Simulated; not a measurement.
# Gate voltage at the highest density: honeycomb GeSe monolayer

A layer charged from two gates alike needs a voltage that grows with the carrier density; the slope is e over the total capacitance.

**Method.** Plane waves with PAW datasets (the program's set soft_2), LDA; isolated slab, charged sheets 4.5 Å from the outer atoms behind model barriers, atoms held, Fermi-Dirac smearing of 0.05 eV. The voltage is that of the gates (their mean) against the layer's Fermi level, from the uncharged case, which has a gap of 2.14 eV.

| run | added electrons (10¹³ per cm²) | gate voltage (V) |
| --- | --- | --- |
| run 1 | 0.50 | 1.12 |
| run 2 | 2.00 | 1.62 |
| run 3 | 6.00 | ? |

Q: Estimate the withheld value from the rows shown.

Two rows fix a line: slope = (1.62 − 1.12) / (2.00 − 0.50) = 0.3333, intercept 0.9534. The capacitance is 1.602/0.3333 = 4.81 µF/cm², against 3.94 µF/cm² for plates 4.5 Å apart in vacuum on both sides; it is the larger, as where the added charge has its centre outside the outer atoms (not examined here). The intercept is mostly the shift of the Fermi level from inside the gap to the band edge. At 6.00 it gives 0.3333 × 6.00 + 0.9534 = 2.95 V, beyond the rows fitted. Rounding of the rows alone allows about ±0.032 V there; two rows can't show whether the line holds.

The run itself gives 2.82 V: a miss of −0.13 V, or 4.6 % of the value. The capacitance rises towards the highest density.

Caveats: The gates are model sheets, not atoms, and low densities sample few k-points.

Wall times in the study that this comes from, which may hold more runs than are used here (LDA, GeSe, 2 atoms, cutoff 420 eV), all on 4 threads of Intel Xeon Platinum 8488C (Sapphire Rapids), shared host:

| run | charge | k-mesh | wall time |
| --- | --- | --- | --- |
| cell relaxation | 0 | 12×12×1 | 26 s |
| SCF, bands and DOS | 0 | 60×60×1 | 54 s |
| SCF | -0.005446 | 60×60×1 | 58 s |
| SCF | +0.005446 | 60×60×1 | 58 s |
| SCF | -0.021784 | 60×60×1 | 56 s |
| SCF | +0.021784 | 60×60×1 | 69 s |
| SCF, bands and DOS | -0.065354 | 60×60×1 | 93 s |
| SCF, bands and DOS | +0.065354 | 60×60×1 | 88 s |
